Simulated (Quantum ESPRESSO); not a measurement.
# Be3Al (Pm-3m): zone-centre phonons, part 2 of 3

Which modes does Be3Al (Pm-3m) have at the zone centre?

Quantum ESPRESSO 7.5; DFT PBEsol, scalar-relativistic, plane waves, GBRV ultrasoft pseudopotentials.

So far. Step 2 (A probe with smearing): No gap opens on this mesh, so smearing is kept; the start stands at 8.4 GPa. Step 4 (Self-consistent run for the response): The cell stands at -0.018 GPa, close enough for phonons. The relaxed cell has a = 3.469 Å (conventional setting).

The structure was built from a prototype and need not be the compound's stable phase.

## Step 5: Zone-centre response

At q = 0 one unit cell holds all displacements; symmetry groups them into irreducible representations that are solved one by one. With smeared occupations no response to a homogeneous field can be asked.

File ph.in:

```
phonons
&INPUTPH
  prefix       = 'x'
  outdir       = './tmp'
  fildyn       = 'g.dyn'
  tr2_ph       = 1.0d-18
  alpha_mix(1) = 0.4
  nmix_ph      = 8
/
0.000000000000 0.000000000000 0.000000000000
```

Run with:

```sh
$ OMP_NUM_THREADS=1 mpirun -n 4 ph.x -nk 4 -in ph.in > ph.out
```

Log:

```text
[banners, grids, parts of the stress and lines that vanish by symmetry left out]
[banner, memory and clock lines left out]
Program PHONON v.7.5

     ./tmp/x.save/

     IMPORTANT: XC functional enforced from input :
     Exchange-correlation= PBESOL
                           (   1   4  10   8   0   0   0)
     Any further DFT definition will be discarded
     Please, verify this is what you really want

     G-vector sticks info

     Reading collected, re-writing distributed wavefunctions in ./tmp/

     Number and degeneracy of irreps per q-point
       N         xq(1)         xq(2)         xq(3)   N irreps
       1   0.000000000   0.000000000   0.000000000       4
        3   3   3   3

     Calculation of q =    0.0000000   0.0000000   0.0000000

     phonons

     bravais-lattice index     =            1
     lattice parameter (alat)  =       6.5553  a.u.
     unit-cell volume          =     281.6944 (a.u.)^3
     number of atoms/cell      =            4
     number of atomic types    =            2
     kinetic-energy cut-off    =      45.0000  Ry
     charge density cut-off    =     270.0000  Ry
     convergence threshold     =      1.0E-18
     beta                      =       0.4000
     number of iterations used =            8
     Exchange-correlation= PBESOL
                           (   1   4  10   8   0   0   0)

     celldm(1)=    6.55530  celldm(2)=    0.00000  celldm(3)=    0.00000
     celldm(4)=    0.00000  celldm(5)=    0.00000  celldm(6)=    0.00000

     crystal axes: (cart. coord. in units of alat)
               a(1) = (  1.0000  0.0000  0.0000 )
               a(2) = (  0.0000  1.0000  0.0000 )
               a(3) = (  0.0000  0.0000  1.0000 )

     reciprocal axes: (cart. coord. in units 2 pi/alat)
               b(1) = (  1.0000  0.0000  0.0000 )
               b(2) = (  0.0000  1.0000  0.0000 )
               b(3) = (  0.0000  0.0000  1.0000 )

     Atoms inside the unit cell:

     Cartesian axes

     site n.  atom      mass           positions (alat units)
        1  Al     26.9815   tau(    1) = (    0.00000    0.00000    0.00000  )
        2  Be      9.0122   tau(    2) = (    0.00000    0.50000    0.50000  )
        3  Be      9.0122   tau(    3) = (    0.50000    0.00000    0.50000  )
        4  Be      9.0122   tau(    4) = (    0.50000    0.50000    0.00000  )

     Computing dynamical matrix for
                    q = (   0.0000000   0.0000000   0.0000000 )

     49 Sym.Ops. (with q -> -q+G )

     G cutoff =  293.8932  (  21079 G-vectors)     FFT grid: ( 36, 36, 36)
     G cutoff =  195.9288  (  11459 G-vectors)  smooth grid: ( 27, 27, 27)

     number of k points=    84  Marzari-Vanderbilt smearing, width (Ry)=  0.0200
                       cart. coord. in units 2pi/alat
        k(    1) = (   0.0000000   0.0000000   0.0000000), wk =   0.0011574
        k(    2) = (   0.0000000   0.0000000   0.0833333), wk =   0.0069444
        k(    3) = (   0.0000000   0.0000000   0.1666667), wk =   0.0069444
        [... further k-points left out ...]

     PseudoPot. # 1 for Al read from file:
     ./pseudo/Al.upf
     Pseudo is Ultrasoft + core correction, Zval =  3.0
     Using radial grid of  893 points,  3 beta functions with:
                l(1) =   0
                l(2) =   1
                l(3) =   2
     Q(r) pseudized with  8 coefficients,  rinner =    0.900   0.900   0.900
                                                       0.900   0.900

     PseudoPot. # 2 for Be read from file:
     ./pseudo/Be.upf
     Pseudo is Ultrasoft, Zval =  4.0
     Using radial grid of  769 points,  6 beta functions with:
                l(1) =   0
                l(2) =   0
                l(3) =   0
                l(4) =   1
                l(5) =   1
                l(6) =   2
     Q(r) pseudized with 10 coefficients,  rinner =    1.000   1.000   1.000
                                                       1.000   1.000

     Mode symmetry, O_h (m-3m)  point group:

     Atomic displacements:
     There are    4 irreducible representations

     Representation     1      3 modes -  To be done

     Representation     2      3 modes -  To be done

     Representation     3      3 modes -  To be done

     Representation     4      3 modes -  To be done

     Alpha used in Ewald sum =   2.7000

     Representation #   1 modes #   1   2   3

     Self-consistent Calculation
      iter #   1   av.it.:   7.9
      thresh= 1.000E-02 alpha_mix =  0.400 |ddv_scf|^2 =  7.942E-07
      iter #   2   av.it.:  12.5
      thresh= 8.912E-05 alpha_mix =  0.400 |ddv_scf|^2 =  4.631E-08
      iter #   3   av.it.:  13.2
      thresh= 2.152E-05 alpha_mix =  0.400 |ddv_scf|^2 =  5.374E-09
      iter #   4   av.it.:  13.7
      thresh= 7.330E-06 alpha_mix =  0.400 |ddv_scf|^2 =  2.986E-11
      iter #   5   av.it.:  12.9
      thresh= 5.464E-07 alpha_mix =  0.400 |ddv_scf|^2 =  1.555E-12
      iter #   6   av.it.:  13.0
      thresh= 1.247E-07 alpha_mix =  0.400 |ddv_scf|^2 =  5.733E-14
      iter #   7   av.it.:  13.7
      thresh= 2.394E-08 alpha_mix =  0.400 |ddv_scf|^2 =  4.129E-16
      iter #   8   av.it.:  13.4
      thresh= 2.032E-09 alpha_mix =  0.400 |ddv_scf|^2 =  4.156E-17
      iter #   9   av.it.:  13.7
      thresh= 6.447E-10 alpha_mix =  0.400 |ddv_scf|^2 =  1.350E-19

     End of self-consistent calculation

     Convergence has been achieved

     Representation #   2 modes #   4   5   6

     Self-consistent Calculation
      iter #   1   av.it.:   7.5
      thresh= 1.000E-02 alpha_mix =  0.400 |ddv_scf|^2 =  2.839E-07
      iter #   2   av.it.:  12.7
      thresh= 5.328E-05 alpha_mix =  0.400 |ddv_scf|^2 =  4.203E-08
      iter #   3   av.it.:  13.1
      thresh= 2.050E-05 alpha_mix =  0.400 |ddv_scf|^2 =  4.416E-09
      iter #   4   av.it.:  13.6
      thresh= 6.646E-06 alpha_mix =  0.400 |ddv_scf|^2 =  1.227E-10
      iter #   5   av.it.:  13.3
      thresh= 1.108E-06 alpha_mix =  0.400 |ddv_scf|^2 =  8.814E-13
[...]
End of self-consistent calculation

     Convergence has been achieved

     Representation #   3 modes #   7   8   9

     Self-consistent Calculation
[...]
End of self-consistent calculation

     Convergence has been achieved

     Representation #   4 modes #  10  11  12

     Self-consistent Calculation
[...]
iter #   2   av.it.:  13.0
      thresh= 4.377E-05 alpha_mix =  0.400 |ddv_scf|^2 =  4.512E-08
      iter #   3   av.it.:  13.8
      thresh= 2.124E-05 alpha_mix =  0.400 |ddv_scf|^2 =  9.451E-10
      iter #   4   av.it.:  13.7
      thresh= 3.074E-06 alpha_mix =  0.400 |ddv_scf|^2 =  1.212E-12
      iter #   5   av.it.:  12.9
      thresh= 1.101E-07 alpha_mix =  0.400 |ddv_scf|^2 =  3.721E-13
      iter #   6   av.it.:  12.8
      thresh= 6.100E-08 alpha_mix =  0.400 |ddv_scf|^2 =  1.098E-16
      iter #   7   av.it.:  13.2
      thresh= 1.048E-09 alpha_mix =  0.400 |ddv_scf|^2 =  2.216E-17
      iter #   8   av.it.:  13.0
      thresh= 4.707E-10 alpha_mix =  0.400 |ddv_scf|^2 =  5.631E-22

     End of self-consistent calculation

     Convergence has been achieved

     Number of q in the star =    1
     List of q in the star:
          1   0.000000000   0.000000000   0.000000000

     Diagonalizing the dynamical matrix

     q = (    0.000000000   0.000000000   0.000000000 )

 **************************************************************************
     freq (    1) =      -1.985429 [THz] =     -66.226772 [cm-1]
     freq (    2) =      -1.985429 [THz] =     -66.226772 [cm-1]
     freq (    3) =      -1.985429 [THz] =     -66.226772 [cm-1]
     freq (    4) =       7.084731 [THz] =     236.321201 [cm-1]
     freq (    5) =       7.084731 [THz] =     236.321201 [cm-1]
     freq (    6) =       7.084731 [THz] =     236.321201 [cm-1]
     freq (    7) =      13.278006 [THz] =     442.906607 [cm-1]
     freq (    8) =      13.278006 [THz] =     442.906607 [cm-1]
     freq (    9) =      13.278006 [THz] =     442.906607 [cm-1]
     freq (   10) =      13.491908 [THz] =     450.041593 [cm-1]
     freq (   11) =      13.491908 [THz] =     450.041593 [cm-1]
     freq (   12) =      13.491908 [THz] =     450.041593 [cm-1]
 **************************************************************************

     Mode symmetry, O_h (m-3m)  point group:

     freq (   1-   3) =        -66.2  [cm-1]   --> T_1u G_15  G_4- I
     freq (   4-   6) =        236.3  [cm-1]   --> T_1u G_15  G_4- I
     freq (   7-   9) =        442.9  [cm-1]   --> T_2u G_25  G_5-
     freq (  10-  12) =        450.0  [cm-1]   --> T_1u G_15  G_4- I
```

The job ended after 3.5 min (4 MPI ranks of Arm Neoverse V1, shared host; 14 min of CPU time).

This step gave:

```yaml
largest_acoustic_frequency_at_the_zone_centre_before_the_sum_rule: -66.23 cm⁻¹
highest_optical_zone_centre_mode_no_lo_to_term: 450.0 cm⁻¹
lowest_optical_zone_centre_mode: 236.3 cm⁻¹
```

The acoustic modes at Γ come out as far as 66.2 cm⁻¹ from zero, where they should vanish, a sizeable error of basis and grid or of the response kernel of this functional.

## Step 6: Zone-centre analysis

A rigid shift of the crystal must cost nothing, but grids and finite bases break this; the acoustic sum rule is imposed before the matrix is diagonalised again.

File dynmat.in:

```
&INPUT
  fildyn = 'g.dyn'
  asr    = 'simple'
  fileig = 'dynmat.eig'
/
```

Run with:

```sh
$ dynmat.x -in dynmat.in > dynmat.out
```

Log:

```text
[banner, memory and clock lines left out]
Program DYNMAT v.7.5

     Reading Dynamical Matrix from file g.dyn
     ...Force constants read
     ...epsilon and Z* not read (not found on file)
     A direction for q was not specified:TO-LO splitting will be absent

     Polarizability (A^3 units)
     multiply by 1.000000 for Clausius-Mossotti correction
         0.000000    0.000000    0.000000
         0.000000    0.000000    0.000000
         0.000000    0.000000    0.000000

     IR activities are in (D/A)^2/amu units

# mode   [cm-1]    [THz]      IR
    1     -0.00   -0.0000    0.0000
    2     -0.00   -0.0000    0.0000
    3      0.00    0.0000    0.0000
    4    252.07    7.5569    0.0000
    5    252.07    7.5569    0.0000
    6    252.07    7.5569    0.0000
    7    452.24   13.5579    0.0000
    8    452.24   13.5579    0.0000
    9    452.24   13.5579    0.0000
   10    455.46   13.6544    0.0000
   11    455.46   13.6544    0.0000
   12    455.46   13.6544    0.0000

[end of the log left out, with the tail of the file of modes that dynmat.x writes under the same name]
```

It took 0.45 s on 1 thread.

This step gave:

- highest optical zone-centre mode (no LO-TO term): 455.5 cm⁻¹
- lowest optical zone-centre mode: 252.1 cm⁻¹

Unit eigenvectors of the mass-weighted matrix after the sum rule; no LO-TO term. Modes at Γ, with each element's share of the kinetic energy:

```tsv
mode	frequency (cm⁻¹)	symmetry	Al %	Be %
1	0.0	acoustic	50	50
2	0.0	acoustic	50	50
3	0.0	acoustic	50	50
4	252.1	T1u	9	91
5	252.1	T1u	9	91
6	252.1	T1u	9	91
7	452.2	T2u	0	100
8	452.2	T2u	0	100
9	452.2	T2u	0	100
10	455.5	T1u	41	59
11	455.5	T1u	41	59
12	455.5	T1u	41	59
```

Displacements in mode 4 (252.1 cm⁻¹), the largest set to 1:
```
Al1  0.00  0.00 -0.19
Be2 -0.01  0.00 -0.21
Be3  0.00  0.00 -0.21
Be4  0.00  0.00  1.00
```

Displacements in mode 7 (452.2 cm⁻¹), the largest set to 1:
```
Al1  0.00  0.00  0.00
Be2  0.00  0.18  1.00
Be3  0.06  0.00 -1.00
Be4 -0.06 -0.18  0.00
```

The rule also moves an optical mode by 15.8 cm⁻¹.

## Step 7: Check by a frozen phonon

The atoms are moved along one mode, by 0.015 Å at most in any Cartesian component, and the restoring forces give its frequency without the response code: a check of the response kernel of this functional.

File frozen.in:

```
&CONTROL
  calculation = 'scf'
  prefix      = 'x'
  outdir      = './tmp'
  pseudo_dir  = './pseudo'
  tprnfor     = .true.
/
&SYSTEM
  ibrav       = 1
  celldm(1)   = 6.55530252
  nat         = 4
  ntyp        = 2
  ecutwfc     = 45.0
  ecutrho     = 270.0
  occupations = 'smearing'
  smearing    = 'mv'
  degauss     = 0.02
/
&ELECTRONS
  conv_thr         = 1.0d-11
  mixing_beta      = 0.7
  electron_maxstep = 100
/
ATOMIC_SPECIES
 Al     26.9815  Al.upf
 Be      9.0122  Be.upf
ATOMIC_POSITIONS crystal
 Al     0.000538393  -0.000202248   0.002934473
 Be    -0.000025112   0.500298103   0.495675883
 Be     0.499206138   0.000009721   0.495675883
 Be     0.499206138   0.500298103  -0.000136901
K_POINTS automatic
 12 12 12 0 0 0
```

Run with:

```sh
$ OMP_NUM_THREADS=1 mpirun -n 4 pw.x -nk 4 -in frozen.in > frozen.out
```

Log:

```text
[banner, memory and clock lines left out]
Program PWSCF v.7.5

     G-vector sticks info

     bravais-lattice index     =            1
     lattice parameter (alat)  =       6.5553  a.u.
     unit-cell volume          =     281.6944 (a.u.)^3
     number of atoms/cell      =            4
     number of atomic types    =            2
     number of electrons       =        15.00
     number of Kohn-Sham states=           12
     kinetic-energy cutoff     =      45.0000  Ry
     charge density cutoff     =     270.0000  Ry
     scf convergence threshold =      1.0E-11
     mixing beta               =       0.7000
     number of iterations used =            8  plain     mixing
     Exchange-correlation= SLA  PW   PSX  PSC
                           (   1   4  10   8   0   0   0)

     celldm(1)=   6.555303  celldm(2)=   0.000000  celldm(3)=   0.000000
     celldm(4)=   0.000000  celldm(5)=   0.000000  celldm(6)=   0.000000

     crystal axes: (cart. coord. in units of alat)
               a(1) = (   1.000000   0.000000   0.000000 )
               a(2) = (   0.000000   1.000000   0.000000 )
               a(3) = (   0.000000   0.000000   1.000000 )

     reciprocal axes: (cart. coord. in units 2 pi/alat)
               b(1) = (  1.000000  0.000000  0.000000 )
               b(2) = (  0.000000  1.000000  0.000000 )
               b(3) = (  0.000000  0.000000  1.000000 )

     PseudoPot. # 1 for Al read from file:
     ./pseudo/Al.upf
     Pseudo is Ultrasoft + core correction, Zval =  3.0
     Using radial grid of  893 points,  3 beta functions with:
                l(1) =   0
                l(2) =   1
                l(3) =   2
     Q(r) pseudized with  8 coefficients,  rinner =    0.900   0.900   0.900
                                                       0.900   0.900

     PseudoPot. # 2 for Be read from file:
     ./pseudo/Be.upf
     Pseudo is Ultrasoft, Zval =  4.0
     Using radial grid of  769 points,  6 beta functions with:
                l(1) =   0
                l(2) =   0
                l(3) =   0
                l(4) =   1
                l(5) =   1
                l(6) =   2
     Q(r) pseudized with 10 coefficients,  rinner =    1.000   1.000   1.000
                                                       1.000   1.000

     atomic species   valence    mass     pseudopotential
     Al                3.00    26.98150     Al( 1.00)
     Be                4.00     9.01220     Be( 1.00)

     No symmetry found

   Cartesian axes

     site n.     atom                  positions (alat units)
         1        Al     tau(   1) = (   0.0005384  -0.0002022   0.0029345  )
         2        Be     tau(   2) = (  -0.0000251   0.5002981   0.4956759  )
         3        Be     tau(   3) = (   0.4992061   0.0000097   0.4956759  )
         4        Be     tau(   4) = (   0.4992061   0.5002981  -0.0001369  )

     number of k points=   868  Marzari-Vanderbilt smearing, width (Ry)=  0.0200

     Number of k-points >= 100: set verbosity='high' to print them.

     Dense  grid:    21079 G-vectors     FFT dimensions: (  36,  36,  36)

     Smooth grid:    11459 G-vectors     FFT dimensions: (  27,  27,  27)

     Initial potential from superposition of free atoms

     starting charge      14.9972, renormalised to      15.0000
     Starting wfcs are   19 randomized atomic wfcs

     per-process dynamical memory:    78.0 Mb

     Self-consistent Calculation

     iteration #  1     ecut=    45.00 Ry     beta= 0.70
     Davidson diagonalization with overlap
     ethr =  1.00E-02,  avg # of iterations =  2.7

     Threshold (ethr) on eigenvalues was too large:
     Diagonalizing with lowered threshold

     Davidson diagonalization with overlap
     ethr =  1.30E-04,  avg # of iterations =  3.8

     total energy              =     -90.87493974 Ry
     estimated scf accuracy    <       0.01939791 Ry

     iteration #  2     ecut=    45.00 Ry     beta= 0.70
     Davidson diagonalization with overlap
     ethr =  1.29E-04,  avg # of iterations =  2.4

     total energy              =     -90.87857174 Ry
     estimated scf accuracy    <       0.00212853 Ry

     iteration #  3     ecut=    45.00 Ry     beta= 0.70
     Davidson diagonalization with overlap
     c_bands:  1 eigenvalues not converged
     c_bands:  1 eigenvalues not converged
     c_bands:  1 eigenvalues not converged
     c_bands:  1 eigenvalues not converged
     c_bands:  1 eigenvalues not converged
     c_bands:  1 eigenvalues not converged
     ethr =  1.42E-05,  avg # of iterations =  3.8

     total energy              =     -90.87889642 Ry
     estimated scf accuracy    <       0.00005989 Ry

     iteration #  4     ecut=    45.00 Ry     beta= 0.70
     Davidson diagonalization with overlap
     c_bands:  1 eigenvalues not converged
     ethr =  3.99E-07,  avg # of iterations =  4.5

     total energy              =     -90.87890014 Ry
     estimated scf accuracy    <       0.00000126 Ry

     iteration #  5     ecut=    45.00 Ry     beta= 0.70
     Davidson diagonalization with overlap
     ethr =  8.43E-09,  avg # of iterations =  2.2

     total energy              =     -90.87890051 Ry
     estimated scf accuracy    <       0.00000012 Ry

     iteration #  6     ecut=    45.00 Ry     beta= 0.70
     Davidson diagonalization with overlap
     ethr =  7.74E-10,  avg # of iterations =  2.0

     total energy              =     -90.87890052 Ry
     estimated scf accuracy    <          8.8E-09 Ry

     iteration #  7     ecut=    45.00 Ry     beta= 0.70
     Davidson diagonalization with overlap
     ethr =  5.85E-11,  avg # of iterations =  2.3

     total energy              =     -90.87890052 Ry
     estimated scf accuracy    <          1.7E-10 Ry

     iteration #  8     ecut=    45.00 Ry     beta= 0.70
     Davidson diagonalization with overlap
     ethr =  1.16E-12,  avg # of iterations =  2.9

     total energy              =     -90.87890052 Ry
     estimated scf accuracy    <          2.0E-11 Ry

     iteration #  9     ecut=    45.00 Ry     beta= 0.70
     Davidson diagonalization with overlap
     ethr =  1.35E-13,  avg # of iterations =  2.1

     End of self-consistent calculation

     Number of k-points >= 100: set verbosity='high' to print the bands.

     the Fermi energy is     8.0217 ev

!    total energy              =     -90.87890052 Ry
     estimated scf accuracy    <          2.0E-13 Ry
     smearing contrib. (-TS)   =      -0.00027626 Ry
     internal energy E=F+TS    =     -90.87862427 Ry

     The total energy is F=E-TS. E is the sum of the following terms:
     one-electron contribution =     -47.83865659 Ry
     hartree contribution      =      15.64534628 Ry
     xc contribution           =     -19.08776008 Ry
     ewald contribution        =     -39.59755389 Ry

     convergence has been achieved in   9 iterations

     Forces acting on atoms (cartesian axes, Ry/au):

     atom    1 type  1   force =    -0.00149889    0.00056301   -0.00815515
     atom    2 type  2   force =     0.00002236   -0.00027776    0.00401590
     atom    3 type  2   force =     0.00073963   -0.00000847    0.00401632
     atom    4 type  2   force =     0.00073689   -0.00027677    0.00012293

     Total force =     0.010129     Total SCF correction =     0.000000

     XML data file, charge density, pseudopotentials, collected wavefunctions
```

It took 58 s on 4 MPI ranks; 3.9 min of CPU time.

This step gave:

```
frequency from the forces      : 455.7 cm⁻¹
frequency from linear response : 455.5 cm⁻¹
```

The forces give 455.7 cm⁻¹ against 455.5 cm⁻¹ from linear response after the sum rule and 450.0 cm⁻¹ before it.

(Continued in part 3 of 3.)

[Host names and launcher messages were left out of these logs when they were recorded.]

[Logs are printed without paths, hosts, clocks, repeated set-up lines and the standing remarks that a program may print on its own settings, such as how far it seeks lower states.]

[Hosts, paths, dates, database ids (printed as entryN), source tags and the programs' standing remarks are cut or masked in the printed files.]
